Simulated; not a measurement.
# C(111) with SH on 25 % of the top atoms and H on the rest: bands and core levels, part 2 of 2

Aim: core-level components, unfolded bands and work function of C(111) with SH on 25 % of the top atoms and H on the rest.

DFT, PBE, plane-wave PAW, default files, scalar-relativistic.

So far, gap on the k-mesh (eV): step 2 (relaxation) 2.87.

**3. Layer-resolved bands, DOS and potential (continued)**

Maxima picked by a test of local sharpness, so broad peaks and shoulders can be missing; peaks within 0.45 eV of a curve's cut are left out. Valence peaks, by row, the first 40 of 54 rows:

```csv
photon energy (eV),binding energy (eV),height (% of the maximum within 13 eV),main shell,its share (%)
21.2,10.11,37.33,C 2p,84.6
21.2,7.509,65.18,C 2p,88.58
21.2,5.959,85.46,C 2p,91.49
21.2,4.559,100,C 2p,87.59
40.8,18.36,18.13,C 2s,55.56
40.8,16.91,23.04,C 2s,50.41
40.8,15.76,32.94,C 2p,48.34
40.8,14.61,37.75,C 2p,48.03
40.8,13.31,32.9,C 2p,47.7
40.8,10.81,51.4,C 2p,72.9
40.8,10.16,45.89,C 2p,72.07
40.8,7.509,68.47,C 2p,85.62
40.8,5.959,87.21,C 2p,90.52
40.8,4.659,100,C 2p,88.73
1487,19.96,25.35,C 2s,97.97
1487,18.36,49.53,C 2s,95.39
1487,16.86,59.84,C 2s,91.35
1487,15.76,85.81,C 2s,88.36
1487,14.61,106,C 2s,79.2
1487,13.31,130.2,S 3s,56.59
1487,10.91,71.65,C 2s,76.63
1487,10.11,64.04,C 2s,81.81
1487,9.009,29.54,C 2s,88.78
1487,7.959,44.98,C 2s,69.38
1487,5.909,39.25,C 2s,50.95
1487,5.009,48.12,C 2s,35.58
1487,3.759,55.69,S 3p,40.55
1487,1.159,57.06,S 3p,90.94
5950,19.96,17.22,C 2s,97.91
5950,18.36,34.01,C 2s,94.42
5950,16.86,42.45,C 2s,87.63
5950,15.76,62.46,C 2s,82.65
5950,14.56,83.85,C 2s,67.52
5950,13.31,133.3,S 3s,71.87
5950,10.91,53.94,C 2s,69.26
5950,10.11,45.92,C 2s,77.87
5950,9.009,19.3,C 2s,92.58
5950,8.009,28.74,C 2s,74.27
5950,5.059,29.45,C 2s,38.44
5950,3.759,37.59,S 3s,57.15
```

From the valence-band maximum. Planar mean, electrostatic potential against z:

```csv
z (Å),"planar mean, electrostatic potential (eV)"
0,4.28
1,3.77
2,3.70
3,3.70
4,3.70
5,3.68
6,3.42
7,-1.24
8,-14.5
9,-7.55
10,-13.3
11,-9.33
12,-11.6
13,-10.4
14,-1.31
15,-0.661
16,4.50
17,4.78
18,4.79
19,4.79
20,4.79
21,4.68
```

The intensity has structure finer than the step of the table below, so its rows give means over 1 eV, whole bins alone (the curve runs from -22.3 to 1.42 eV). Peaks (eV: height): S K-beta -3.8: 56.3, -1.2: 99.8; S K-beta, E along x -3.8: 69.3, -1.2: 73.4; S K-beta, E along y -1.2: 205; S K-beta, E along z -3.8: 65.1; S L2,3 -13.4: 99.7, -3.8: 22.0.

Shapes are the site's partial DOS without matrix elements, which overweights lines from ligand s bands. Intensity against emission energy less the core level's binding energy, zero at the valence-band maximum; means over each step; 7 of 9 lines; values in % of the unpolarised maximum:

```csv
emission energy less the core level's binding energy (eV),S K-beta,"S K-beta, E along x","S K-beta, E along y","S K-beta, E along z","S L2,3",C K,"C K, E along x"
-21,0.199,0.148,0.142,0.307,0.0832,0.361,0.308
-20,0.344,0.181,0.169,0.683,0.324,2.32,2.43
-19,0.578,0.236,0.209,1.29,1.04,5.41,5.64
-18,0.805,0.319,0.266,1.83,2.13,8.39,9.10
-17,1.05,0.449,0.346,2.36,4.91,11.1,12.2
-16,1.33,0.669,0.471,2.84,10.4,15.0,16.2
-15,1.43,1.08,0.665,2.55,20.8,16.1,18.0
-14,1.71,2.07,1.04,2.02,65.4,16.0,17.2
-13,1.79,2.56,1.25,1.56,75.1,16.1,17.2
-12,1.83,1.98,1.15,2.36,14.9,22.2,25.8
-11,3.21,2.94,1.75,4.93,14.9,37.8,34.9
-10,3.91,3.34,2.03,6.37,8.07,31.8,29.4
-9,5.29,5.78,3.23,6.87,2.12,25.6,27.7
-8,12.8,14.0,7.41,16.9,5.04,57.3,51.2
-7,18.9,21.5,10.9,24.2,4.18,60.9,57.4
-6,27.8,38.5,18.1,26.9,6.26,78.4,77.3
-5,40.2,57.9,26.6,36.0,11.0,90.9,85.9
-4,52.4,64.5,32.4,60.4,17.8,90.5,86.8
-3,44.0,45.8,36.2,49.9,8.96,76.5,78.2
-2,58.9,43.2,99.1,34.3,1.42,52.7,52.3
-1,84.5,62.4,174,17.2,0.499,26.2,27.7
0,20.9,15.9,42.9,4.02,0.0636,6.47,8.64
```

Window up to 7.6 eV. Shell moments, by row:

```csv
element,shell,occupied states an atom,centre of occupied part (eV),rms width of occupied part (eV),centre up to the window's top (eV),rms width up to the window's top (eV)
S,3s,1.693,-11.72,3.787,-9.727,6.439
S,3p,4.352,-3.523,2.806,-1.744,4.146
H,1s,0.8501,-7.348,4.104,-2.817,7.006
C,2s,0.9574,-13.13,4.236,-10.1,8.058
C,2p,3.066,-6.901,4.226,-5.308,5.874
```

Recipe: projected DOS times atomic cross section and asymmetry factor (linear light, 54.7° from the polarisation), occupied states only, Fermi edge at 300 K, a Lorentzian width of 0.05 eV growing by 0 eV per eV of binding energy, and a resolution of 0.6 eV. Each atom is damped by exp[−depth/(λ cos θ)], θ = 30° from the normal, λ from the universal curve. Curves are cut 10 eV under the photon energy, above any shell that the free atom's threshold puts out of reach, or at the lower edge of the window: 10.7 eV at 21.2 eV, 22.3 eV at 40.8 eV, 22.3 eV at 1486.7 eV, 22.3 eV at 5950 eV and 22.3 eV at 9251.7 eV. Matrix elements of the solid and inelastic losses aren't modelled, nor non-dipole terms, which matter above 3 keV.

Share of each shell in the spectrum's area (%), by photon energy:

```csv
shell,21.2 eV,40.8 eV,1486.7 eV,5950 eV,9251.7 eV
S 3s,0.0,1.1,18.1,32.6,37.0
S 3p,3.8,1.9,12.1,6.2,4.7
H 1s,6.1,3.7,0.2,0.1,0.1
C 2s,2.0,16.0,63.3,59.6,57.3
C 2p,88.1,77.3,6.3,1.5,0.9
```

Regions along c: top from 12.6 to 18.9 Å, middle from 9.2 to 12.6 Å, bottom from 3.0 to 9.2 Å. The top region's edge passes close to a layer, so the weights are only a guide.

States with weight above 0.08 nearest the zero at K of the zone, within the window kept, -6.6 to 7.4 eV (levels that the program groups as degenerate share a row):

```csv
E (eV),"weight, total","weight, top","weight, middle","weight, bottom"
-5.16,0.62,0.12,0.18,0.33
-4.96,0.57,0.07,0.35,0.16
-4.90,0.54,0.03,0.30,0.20
-4.88,0.14,0.01,0.08,0.05
-4.76,0.57,0.12,0.34,0.12
-4.48,0.75,0.25,0.26,0.24
-3.41,0.15,0.13,0.02,0.00
-1.00,0.24,0.23,0.01,0.00
3.88,0.21,0.19,0.02,0.00
4.50,0.34,0.29,0.05,0.00
```

States with weight above 0.08 nearest the zero at Γ of the zone, within the window kept, -6.6 to 7.4 eV (levels that the program groups as degenerate share a row):

```csv
E (eV),"weight, total","weight, top","weight, middle","weight, bottom"
-2.00,0.98,0.10,0.72,0.16
-1.99,1.00,0.09,0.73,0.17
-1.39,0.93,0.19,0.45,0.29
-1.38,0.24,0.10,0.07,0.07
-1.06,1.00,0.21,0.34,0.45
-1.01,0.87,0.18,0.29,0.40
-0.01,1.00,0.12,0.53,0.35
0.00,0.99,0.12,0.53,0.34
2.87,0.98,0.02,0.05,0.83
3.42,0.64,0.60,0.00,0.01
```

States with weight above 0.08 nearest the zero at M of the zone, within the window kept, -6.6 to 7.4 eV (levels that the program groups as degenerate share a row):

```csv
E (eV),"weight, total","weight, top","weight, middle","weight, bottom"
-4.24,0.90,0.19,0.29,0.42
-4.24,0.10,0.02,0.03,0.04
-4.04,0.20,0.18,0.02,0.00
-3.16,0.87,0.14,0.46,0.27
-3.00,0.15,0.06,0.06,0.03
-2.94,0.88,0.10,0.49,0.29
-2.93,0.09,0.01,0.05,0.03
-1.38,0.11,0.10,0.01,0.00
3.42,0.17,0.15,0.03,0.00
3.97,0.23,0.22,0.01,0.00
```

The largest force component on a free atom is 0.018 eV/Å, so the atoms are at rest for these settings too.

**4. Core levels by total-energy differences**

XPS shifts tell sites apart. Each chosen atom gets a core hole in a self-consistent pass of its own.

Input file input.yaml:

```yaml
crystal:
  lattice:
    - [5.044499777, 0.0, 0.0]
    - [2.5222498885, 4.3686649563, 0.0]
    - [0.0, 0.0, 21.8036689229]
  atoms:
    - { symbol: H, position: [0.2747074872, -0.1383045908, 0.6849306347] }
    - { symbol: S_h, position: [-0.0276036949, 0.0138468702, 0.6721636593] }
    - { symbol: H, position: [0.504245281, 0.0019746489, 0.6338885803] }
    - { symbol: H, position: [-1.45595e-05, 0.5000699423, 0.633833684] }
    - { symbol: H, position: [0.5041646121, 0.493658109, 0.633878307] }
    - { symbol: C_h, position: [-0.0004477939, 9.17117e-05, 0.5852370497] }
    - { symbol: C, position: [0.5006184067, 0.0003776894, 0.5833484833] }
    - { symbol: C, position: [0.0004322378, 0.4997565706, 0.5833440319] }
    - { symbol: C_h, position: [0.5007071448, 0.4988033062, 0.5833371659] }
    - { symbol: C_h, position: [0.8337952645, 0.3334323936, 0.561368004] }
    - { symbol: C, position: [0.3333494013, 0.3332505635, 0.5607027521] }
    - { symbol: C, position: [0.8336683528, 0.8326529521, 0.5613247188] }
    - { symbol: C, position: [0.333806294, 0.8330112035, 0.5620925436] }
    - { symbol: C, position: [0.8339828613, 0.3319829135, 0.4900919429] }
    - { symbol: C, position: [0.3334894878, 0.3332207775, 0.4898600296] }
    - { symbol: C, position: [0.8339792521, 0.8338783394, 0.4900587607] }
    - { symbol: C, position: [0.3318560414, 0.8339758136, 0.4903024094] }
    - { symbol: C_h, position: [0.1666583971, 0.1665521059, 0.4664291961] }
    - { symbol: C, position: [0.6667883423, 0.1665514597, 0.4663434418] }
    - { symbol: C, position: [0.1666474078, 0.66667688, 0.4664194981] }
    - { symbol: C, position: [0.6665865536, 0.6666180615, 0.4668064471] }
    - { symbol: C, position: [0.166666667, 0.166666667, 0.395568844] }
    - { symbol: C, position: [0.666666667, 0.166666667, 0.395568844] }
    - { symbol: C, position: [0.166666667, 0.666666667, 0.395568844] }
    - { symbol: C, position: [0.666666667, 0.666666667, 0.395568844] }
    - { symbol: C, position: [0.0, 0.0, 0.371955749] }
    - { symbol: C, position: [0.5, 0.0, 0.371955749] }
    - { symbol: C, position: [0.0, 0.5, 0.371955749] }
    - { symbol: C, position: [0.5, 0.5, 0.371955749] }
    - { symbol: H, position: [0.0, 0.0, 0.321046885] }
    - { symbol: H, position: [0.5, 0.0, 0.321046885] }
    - { symbol: H, position: [0.0, 0.5, 0.321046885] }
    - { symbol: H, position: [0.5, 0.5, 0.321046885] }
kpoints:
  mp_grid: { grid: [6, 6, 1] }
scf:
  occupations: { method: fermi_dirac, width: 0.02 }
  n_extra_bands: 23
hamiltonian:
  xc: pbe
  pseudopotentials: { kind: paw }
output:
  forces: true
  write_potential: true
  volumetric_format: []
  core_levels:
    shells: { S_h: "2p", C_h: "1s" }
    counted_from: conduction_bottom
    add_spin: false
efield:
  axis: 3
  dipole_correction: true
```

Launch:

```sh
$ dft run input.yaml --threads 4 --pin off --max-ram 11264MiB --backend cpu --events-out ev --progress --plain --runs-dir out
```

It took 4.7 min on 4 threads of Arm Neoverse V2, shared host; peak memory 1.4 GiB; 18 min of CPU time.

Each level is the free energy with the hole less that without it. The electron stays in the lowest empty state, so these are excitation energies, not binding energies. The hole's nearest image is 5.0 Å away, and the holes carry no spin, so absolute levels are rough.

```csv
atom,region,shell,level (eV),shift (eV),j lines (eV),doubts
S2,adsorbate,2p,164.38,-,165.18 / 163.97,-
C6,layer 1,1s,286.37,-0.86,-,-
C9,layer 1,1s,286.65,-0.59,-,-
C10,layer 2,1s,287.16,-0.08,-,-
C18,middle,1s,287.24,+0.00,-,-
```

Levels of p, d and f shells are means over their two j lines, weighted by degeneracy; the splitting comes from the atom's own solve. Shifts count from the last listed atom of each element. With the electron kept in the cell, its attraction to the hole differs by site and enters these shifts.

The C 1s lines of the listed atoms alone (other atoms of the cell aren't counted), as Gaussians 0.8 eV wide, no depth weighting. The intensity by C 1s level; read off at these points:

```csv
C 1s level (eV),intensity (%)
284.9,0.00346
285.0,0.0119
285.1,0.0377
285.2,0.110
285.3,0.294
285.4,0.724
285.5,1.64
285.6,3.41
285.7,6.57
285.8,11.7
285.9,19.2
286.0,29.1
286.1,41.1
286.2,54.1
286.3,66.6
286.4,77.3
286.5,85.3
286.6,90.7
286.7,94.2
286.8,96.8
286.9,98.8
287.0,100.0
287.1,98.9
287.2,94.2
287.3,85.0
287.4,72.0
287.5,56.8
287.6,41.5
287.7,27.9
287.8,17.3
287.9,9.89
288.0,5.19
288.1,2.50
288.2,1.11
288.3,0.448
288.4,0.167
288.5,0.0574
288.6,0.0180
288.7,0.00520
```

**5. Summary of results**

| Item | Value |
| --- | --- |
| ionisation potential | 4.79 eV (upper face; lower face 3.70 eV) |
| electron affinity (Kohn–Sham) | 1.92 eV (slab's lowest empty level against the upper vacuum) |
| C core shifts among the listed atoms, from the last listed one | -0.86 to +0.00 eV |

**Reading.** The valence top of C(111) with SH on 25 % of the top atoms and H on the rest lies 4.79 eV (upper face; lower face 3.70 eV) below the vacuum and the lowest empty level 1.92 eV below the vacuum of the upper face. That empty level sits on the lower face (84 % of its weight), so it is a surface level and no edge of the bulk's conduction band; it lies 0.82 eV below the vacuum of that face. Only the strongest levels a point were stored, too few to count surface states. The upper face's value lies 1.09 eV above that of the hydrogen-covered lower face; the difference is the dipole step of the groups. Core shifts: C -0.86 to +0.00 eV. Among the sites run, the most bound C 1s level is that of C18 (middle), bonded to 4 C; the least bound, 0.86 eV shallower, that of C6 (layer 1), bonded to 3 C and 1 S. These are excitation energies with the electron kept in the cell, so its attraction to the hole, which differs by site, enters the order. At 21.2 eV the valence spectrum has its highest listed peaks within 10.2 eV at 4.6 eV (C 2p), 6.0 eV (C 2p), 7.5 eV (C 2p) and 10.1 eV (C 2p). At 1486.7 eV the valence spectrum has its highest listed peaks within 21.9 eV at 10.1 eV (C 2s), 10.9 eV (C 2s), 13.3 eV (S 3s), 14.6 eV (C 2s) and 15.8 eV (C 2s). The shell named is the one with most of the intensity, cross sections included, not always the one with most states there. In the main run, from 1486.7 eV towards hard X-rays the S 3s share grows by 19 points, as its cross section falls more slowly with photon energy than those of the shells it gains on. The slab's own atoms span 4.7 Å, so bulk bands appear as a few quantum-well levels, and states of the two faces can mix. The affinity uses the Kohn–Sham gap, which is too small, so the true affinity is lower and the true ionisation potential usually higher.

[Logs are printed without paths, hosts, clocks, repeated set-up lines and the standing remarks that a program may print on its own settings, such as how far it seeks lower states.]

[Hosts, paths, dates, database ids (printed as entryN), source tags and the programs' standing remarks are cut or masked in the printed files.]

[Maps of the electrostatic potential energy from the program leave out the sawtooth potential of an applied field or a dipole correction, so their vacuum need not be flat; work functions include it.]
